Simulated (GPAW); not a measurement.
Entries from a set of simulations; values are calculated unless marked as measured. Some values are withheld and marked by numbers in brackets.

### VGe2P4 monolayer in an electric field

The cell holds 7 atoms: 4 P, 2 Ge and 1 V. Its edges and angles: a = 3.569 Å, b = 3.569 Å, c = 25.564 Å, α = 90.0°, β = 90.0°, γ = 120.0°. Vacuum lies along c.

```xyz
7
Lattice="3.5685 0.0000 0.0000 -1.7843 3.0904 0.0000 0.0000 0.0000 25.5635" Properties=species:S:1:pos:R:3
P     0.0000    0.0000    8.0000
Ge    0.0000    2.0603    9.0975
P     0.0000    2.0603   11.4618
V     0.0000    0.0000   12.7817
P     0.0000    2.0603   14.1017
Ge    0.0000    2.0603   16.4660
P     0.0000    0.0000   17.5635
```

```yaml
method: GPAW, PAW setups; slab in vacuum (and 2 further levels or steps)
program: GPAW 26.7.0
settings_of_one_run: mode pw, cutoff 400 eV, PBE, k mesh (9, 9), fermi-dirac smearing, smearing width 0.05 eV, nbands 200, dipole on, probe 5.8 Å, vac 8 Å, collinear spin, starting moments 0 0 0 1 0 0 0 μB
cost: 10 runs, 2.3 h in all on 1 thread of Arm Neoverse V2, shared host (the runs of this entry)
notes: One magnetic start was tried; another order may lie lower. The layer’s cell and atoms come from the relaxation; spin-orbit coupling and temperature are left out.
work_function_both_faces: 5.43 eV
dipole_along_the_normal: 0.0014 e Å, near the numerical noise
induced_dipole_per_field: [1]
out_of_plane_polarisability_per_area_alpha_eps_0_a: 11.6 Å
```

Q: Give the missing entries.

[1] induced dipole per field (VGe2P4 monolayer): 0.709 e Å per V/Å. The field induces 0.709 e Å per V/Å, a polarisable thickness α/(ε0 A) of 11.6 Å beside 9.56 Å between the outermost nuclei. A perfect conductor would give the distance between its two image planes; a dielectric of thickness t gives t(1 - 1/ε).

[Logs are printed without paths, hosts, clocks, repeated set-up lines and the standing remarks that a program may print on its own settings, such as how far it seeks lower states.]

[Hosts, paths, dates, database ids (printed as entryN), source tags and the programs' standing remarks are cut or masked in the printed files.]
